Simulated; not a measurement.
## TiO2 monolayer (2H), mode at Γ of 300.6i cm⁻¹, pattern of space group no. 1: energy from the parent against largest atomic shift, fitted and tested on a withheld row

System: TiO2 monolayer (2H), mode at Γ of 300.6i cm⁻¹, pattern of space group no. 1, 1 Ti and 2 O in the cell. Cell as run: a = 2.882, b = 2.882, c = 28.700 Å, angles 90.0, 90.0, 120.0°, 3 atoms. From the study “What TiO2 monolayer (2H) distorts into”.

Method: DFT PBE, scalar-relativistic, plane waves, PAW. Settings shared by all rows: cutoff 420 eV. Each path keeps the symmetry of its pattern, so a lower phase may lie along a pattern not tried. In a sheet or slab the interpolated bending branch near Γ is rough, since the rotational sum rule isn't imposed. The starting cell was built on a prototype and not taken from a measurement.

Results; the value marked ? is withheld:

| largest atomic shift (Å) | energy from the parent (meV/atom) |
| --- | --- |
| 0 | 0.00 |
| 0.04 | -2.76 |
| 0.08 | -10.19 |
| 0.14 | -25.56 |
| 0.22 | ? |
| 0.32 | -37.78 |
| 0.45 | 39.98 |

What energy from the parent should the row at largest atomic shift = 0.22 Å hold? Fit a suitable law to the other rows.

**Law.** Measured from the parent, where it is zero, the energy is expanded in even powers of the amplitude, as for a mode whose two signs are alike. In symbols, E = c2 u² + c4 u⁴ + c6 u⁶, with energy from the parent in meV/atom.

**Fit.** Least squares on 5 rows gives c2 = -1604.43, c4 = 15307.7 and c6 = -31652.4.

| largest atomic shift (Å) | computed | fit | computed − fit |
| --- | --- | --- | --- |
| 0.04 | -2.76 | -2.528 | -0.232 |
| 0.08 | -10.19 | -9.650 | -0.540 |
| 0.14 | -25.56 | -25.805 | 0.245 |
| 0.32 | -37.78 | -37.767 | -0.013 |
| 0.45 | 39.98 | 39.980 | 0.000 |

The quadratic term is negative, so the parent is unstable along this mode; the fit's minimum lies at u = 0.257 Å, 48.3 meV/atom down.

**Prediction.** At largest atomic shift = 0.22 Å the law predicts -45.384 meV/atom. The computed value is -42.30 meV/atom, 3.084 above the prediction (6.8 % of it). The row lies between fitted rows, so this is an interpolation. The miss is 11 times the rms residual of the fit, 0.285.

So the prediction fails: the law follows the fitted rows but not this one.

Measured cost of this study's runs, whether or not they are used above (PBE, TiO2, 3 atoms, cutoff 420 eV), all on 8 threads of Arm Neoverse V1, shared host:

| run | k-mesh | q-mesh | runs | wall time |
| --- | --- | --- | --- | --- |
| SCF | 9×9×1 | – | 1 | 1.1 s |
| cell relaxation | 9×9×1 | – | 2 | 1.6 to 8.9 s each |
| cell relaxation | 12×12×1 | – | 4 | 3.6 s to 2 min each |
| DFPT phonons and Raman tensors | 12×12×1 | – | 1 | 83 s |
| DFPT phonons | 12×12×1 | 6×6×1 | 1 | 3.5 min |
| SCF | 12×12×1 | – | 23 | 1.1 to 30 s each |
| DFPT phonons and Raman tensors | 9×9×1 | – | 1 | 3.1 min |
| cell relaxation | 8×8×1 | – | 1 | 5.3 s |
| DFPT phonons and Raman tensors | 8×8×1 | – | 1 | 1.9 min |

[Hosts, paths, dates, database ids (printed as entryN), source tags and the programs' standing remarks are cut or masked in the printed files.]
